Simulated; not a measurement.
# Honeycomb PAs bilayer (like faces together) in a perpendicular field, part 4 of 4

Wanted: the out-of-plane response of the honeycomb PAs bilayer (like faces together). A positive field points along +c.

Plane-wave DFT, PBE-D3(BJ), built-in PAW (the session's first sound run).

So far. Step 10 (With spin-orbit coupling, k-mesh 12×12×1): The gap is 0.30 eV. The band edges sampled here don't span that gap, so no ionisation energy or affinity is read off. Step 12 (With spin-orbit coupling, k-mesh 12×12×1, field 0.3 V/Å): The dipole is 0.121 e·Å, and the gap 0.278 eV.

### Step 14. Varying the input

This step: plane-wave DFT, PBE-D3(BJ), built-in PAW.

A run with a changed input: it repeats the earlier run at 0.1 V/Å with kpoints.mp_grid.grid from [18, 18, 1] to [9, 9, 1], scf.occupations.method from fermi_dirac to methfessel_paxton, scf.occupations.width from 0.05 to 0.1 and scf.algorithm to direct_min.

The input, input.yaml:

```yaml
crystal:
  lattice:
    - [3.4469188293, 0.0, 0.0]
    - [-1.7234594146, 2.9851192709, 0.0]
    - [0.0, 0.0, 23.2120930527]
  atoms:
    - { symbol: As, position: [0.6666666667, 0.3333333333, 0.3877289299] }
    - { symbol: P, position: [0.3333333333, 0.6666666667, 0.4445919681] }
    - { symbol: As, position: [0.0, 0.0, 0.6122710701] }
    - { symbol: P, position: [0.6666666667, 0.3333333333, 0.5557559652] }
kpoints:
  mp_grid: { grid: [9, 9, 1] }
  band_path:
    path: [[0, 0, 0], [0.5, 0, 0], [0.33333333, 0.33333333, 0], [0, 0, 0]]
    npoints: 16
hamiltonian:
  xc: pbe
  dispersion: d3bj
scf:
  occupations: { method: methfessel_paxton, width: 0.1 }
  convergence: { dr2_threshold: 1.0e-10 }
  algorithm: direct_min
efield:
  axis: 3
  dipole_correction: true
  ramp_position: 0.9522
  ramp_width: 0.0956
  amplitude: 0.1
output:
  write_potential: true
  write_density: true
  volumetric_format: npy
```

The run is started by

```sh
$ dft run input.yaml --threads 4 --pin off --max-ram 6144MiB --backend cpu --events-out ev --progress --plain --runs-dir out
```

Numbers of over 12 decimals in the logs are rounded to 6 here.

Output:

```text
[...]
Crystal: 4 atoms, lattice volume = 238.840 Å³
Basis set: ecut = 420 eV, 4613 PW (Γ)
Bands: 24, of which v1, the nominal top of the filled ones, is band 20 counted from 1 (19 counted from 0)
Symmetry: 6 space group operations
[...]
k-points: 12 of 81 (time reversal used)
[...]
SCF iter   8: F=—  HF=-11224.491984 eV  |F-HF|=—  |Δ(HF+E_count)|=   1.77e-8  Δρ=4.68e-7  dr2=2.19e-9  ethr=2.79e-10  p=0.033 e·Å  D=2.53e-2 V/Å  ΔV_dip=-0.59 eV  dr2_dipole=3.23e-10  V_vac-E_F(+/−)=4.90/3.45 eV  ⟨swp⟩=2.1  Hψ=530  notcnv=0
[...]
iteration 9: the input's own smearing fills from here on; a Gaussian of 0.1 eV has filled iterations ahead of it
SCF iter   9: F=—  HF=-11224.491615 eV  |F-HF|=—  |Δ(HF+E_count)|=         —  Δρ=6.31e-5  dr2=3.05e-5  ethr=5.48e-12  p=0.033 e·Å  D=2.53e-2 V/Å  ΔV_dip=-0.59 eV  dr2_dipole=5.87e-6  V_vac-E_F(+/−)=4.90/3.45 eV  ⟨swp⟩=4.0  Hψ=672  notcnv=0
[...]
SCF iter  16: F=-11224.491608 eV  HF=-11224.491608 eV  |F-HF|=2.91e-11  |Δ(HF+E_count)|=  8.19e-11  S|Δr|=    0.00e0  Δρ=4.04e-8  dr2=3.27e-12  ethr=1.00e-12  p=0.033 e·Å  D=2.50e-2 V/Å  ΔV_dip=-0.58 eV  dr2_dipole=3.75e-15  V_vac-E_F(+/−)=4.90/3.45 eV  ⟨swp⟩=3.2  Hψ=576  notcnv=0
SCF 1 converged in 16 iterations: F = -11224.491608 eV  dr2 = 3.27e-12
[...]
SCF converged after 16 iterations
Stability not checked: this state was not tested for a lower state beside it, because cold or Methfessel-Paxton smearing, or corrected tetrahedra, fill the levels in a way that the test cannot read (fill_not_monotonic; see scf.lower_state_search)
Free energy (F): -11224.491608 eV
[...]
Internal energy: -11224.493059 eV  (E = F + TS)
E sigma→0 (E₀):  -11224.491971 eV
Entropy (-TS):   0.001451 eV (0.363 meV/atom)
Fermi energy:    0.426377 eV
Step filling:    the computed levels leave a gap of 0.3092 eV = 3.1 smearing widths at the electron count; against every level under it full and every level over it empty, smearing changes F+E_penalty+E_count by +0.277 meV and its σ→0 estimate by -0.086 meV
Dipole field:    D = 0.025023 V/Å  (p = 0.033028 e·Å, saw-weighted, corrected)
Work function:   not extracted (applied field tilts the vacuum); planar V_es + V_field profile in the machine report
[...]
--- Band table (eV; the first three rows and the last of 12) ---
  k-point 0: bands = [... 16 lower, -1.1048, -0.8693, -0.8693, 0.1499, 1.7753, 2.2720, 2.6165, 2.6165]
  k-point 1: bands = [... 16 lower, -1.9011, -1.4963, -1.2193, 0.2717, 1.9717, 2.2119, 2.9941, 3.2785]
  k-point 2: bands = [... 16 lower, -2.2056, -1.8953, -1.7306, -0.3320, 1.1922, 1.7045, 3.4337, 3.7332]
  k-point 11: bands = [... 16 lower, -3.6347, -3.0765, -2.7932, -2.1609, 0.9046, 1.4090, 3.4906, 4.1968]
```

Elapsed: 6.9 s, on 4 threads of Intel Xeon Platinum 8375C at 2.90GHz (Ice Lake), shared host; peak memory 0.51 GiB; 26 s of CPU time.

```
                               quantity  this run  earlier run  difference
          dipole along the normal (e·Å)   0.03303      0.03349     -4.6e-4
                gap along the path (eV)    0.2726       0.2755     -0.0030
smallest direct gap along the path (eV)     1.512        1.517     -0.0049
```

What moves beyond 0.01 in its unit (for the dipole 0.5 % and 5e-5 e·Å): dipole along the normal (-0.000464 e·Å).

The change shows in the results, which are not taken further.

### Step 15. The same run with other settings

An input spoilt on purpose, to show how the run answers: it repeats the earlier run at 0.1 V/Å with efield.amplitude from 0.1 to 5.0, and scf.max_iter set to 75.

input.yaml: that of step 14 with these lines changed.

```diff
@@ -11,3 +11,3 @@
 kpoints:
-  mp_grid: { grid: [9, 9, 1] }
+  mp_grid: { grid: [18, 18, 1] }
   band_path:
@@ -19,5 +19,5 @@
 scf:
-  occupations: { method: methfessel_paxton, width: 0.1 }
+  occupations: { method: fermi_dirac, width: 0.05 }
   convergence: { dr2_threshold: 1.0e-10 }
-  algorithm: direct_min
+  max_iter: 75
 efield:
@@ -27,3 +27,3 @@
   ramp_width: 0.0956
-  amplitude: 0.1
+  amplitude: 5.0
 output:
```

Output:

```text
[...]
Crystal: 4 atoms, lattice volume = 238.840 Å³
Basis set: ecut = 420 eV, 4613 PW (Γ)
Bands: 24, of which v1, the nominal top of the filled ones, is band 20 counted from 1 (19 counted from 0)
Symmetry: 6 space group operations
[...]
k-points: 37 of 324 (time reversal used)
[...]
SCF iter   1: F=—  HF=-11230.607219 eV  |F-HF|=—  |Δ(HF+E_count)|=         —  Δρ=2.12e-2  dr2=4.71e0  ethr=3.10e-3  p=2.409 e·Å  D=1.82e0 V/Å  ΔV_dip=-42.36 eV  dr2_dipole=1.05e0  V_vac-E_F(+/−)=36.23/0.36 eV  ⟨swp⟩=14.5  Hψ=7013  notcnv=0
[...]
SCF iter  15: F=-11229.983341 eV  HF=-11229.983341 eV  |F-HF|=5.09e-11  |Δ(HF+E_count)|=  3.55e-10  Δρ=9.18e-8  dr2=4.29e-11  ethr=1.00e-12  p=2.259 e·Å  D=1.71e0 V/Å  ΔV_dip=-39.73 eV  dr2_dipole=5.65e-16  V_vac-E_F(+/−)=36.06/-1.87 eV  ⟨swp⟩=8.1  Hψ=5273  notcnv=0
WARN: efield: at this solve's end the planar-averaged density reaches 8.50e-3 e/Å³ inside the ramp window [0.9091, 0.2634] (bound 1e-5 e/Å³); the window's nearer edge stands 2.89 Å from this solve's nearest atom along the axis. Its free energy, forces, stress, dipole, levels and responses can be off, and this figure does not tell by how much. The cell may have no vacuum along `efield.axis`. A short vacuum, a low `basis.ecutwfc` or `basis.ecutrho_ratio` and negative occupations (`scf.occupations.method`) can put density there. See the manual's quickstart, § The vacuum guard
SCF 1 converged in 15 iterations: F = -11229.983341 eV  dr2 = 4.29e-11
[...]
SCF converged after 15 iterations
Free energy (F): -11229.983341 eV
[...]
Internal energy: -11229.972788 eV  (E = F + TS)
E sigma→0 (E₀):  -11229.978065 eV
Entropy (-TS):   -0.010553 eV (-2.638 meV/atom)
Fermi energy:    -1.193994 eV
Dipole field:    D = 1.711668 V/Å  (p = 2.259253 e·Å, saw-weighted, corrected)
Work function:   not extracted (applied field tilts the vacuum); planar V_es + V_field profile in the machine report
[...]
Vacuum region:   at the solve's end the planar-averaged density reaches 8.50e-3 e/Å³ inside the ramp window [0.9091, 0.2634] (bound 1e-5 e/Å³)
[...]
--- Band table (eV; the first three rows and the last of 37) ---
  k-point 0: bands = [... 16 lower, -2.8872, -1.9445, -1.9445, -1.6909, -0.1408, 0.4171, 0.8496, 0.8496]
  k-point 1: bands = [... 16 lower, -2.9928, -2.3595, -2.0463, -1.5277, -0.1607, 0.5612, 0.9216, 0.9625]
  k-point 2: bands = [... 16 lower, -3.2620, -3.1139, -2.3080, -1.3432, -0.3619, 0.4421, 1.2296, 1.2367]
  k-point 36: bands = [... 16 lower, -5.2991, -4.8092, -3.5801, -3.5764, -0.9284, 0.3010, 1.8720, 2.1354]
```

Elapsed: 9.4 s, on 4 threads; peak memory 0.61 GiB.

```
                     quantity  this run  earlier run  difference
dipole along the normal (e·Å)     2.259      0.03349         2.2
```

The applied field differs between the two, so the dipoles differ in any case.

In so strong a field the program warns of density in the ramp of the sawtooth; these numbers are not the system's.

### Step 16. What came out

| Item | Value |
| --- | --- |
| gap without field | 0.281 eV |
| ionisation energy, upper face | 4.43 eV |
| electron affinity, upper face | 4.15 eV |
| step between the vacuum levels | 0.181 eV |
| equivalent conductor thickness, atoms held | 7.69 Å |
| largest split over 2k that stays linear in k at 0 V/Å | 0.317 eV Å |
| largest split over 2k that stays linear in k at 0.3 V/Å | 0.364 eV Å |

The induced dipole equals that of a perfect conductor 7.69 Å thick, while the outer atoms lie 5.21 Å apart; an out-of-plane ε follows only once a thickness t is chosen, by 1 − 1/ε = 7.69 Å / t. The two faces differ: the vacuum level above lies 0.18 eV higher than the one below. The gap goes from 0.28 eV to 0.26 eV at 0.35 V/Å. Semilocal functionals give gaps that are too small, and excitons are not included. The field series itself is without spin-orbit coupling.

[Logs are printed without paths, hosts, clocks, repeated set-up lines and the standing remarks that a program may print on its own settings, such as how far it seeks lower states.]

[Hosts, paths, dates, database ids (printed as entryN), source tags and the programs' standing remarks are cut or masked in the printed files.]

[Maps of the electrostatic potential energy from the program leave out the sawtooth potential of an applied field or a dipole correction, so their vacuum need not be flat; planar profiles and work functions include it.]
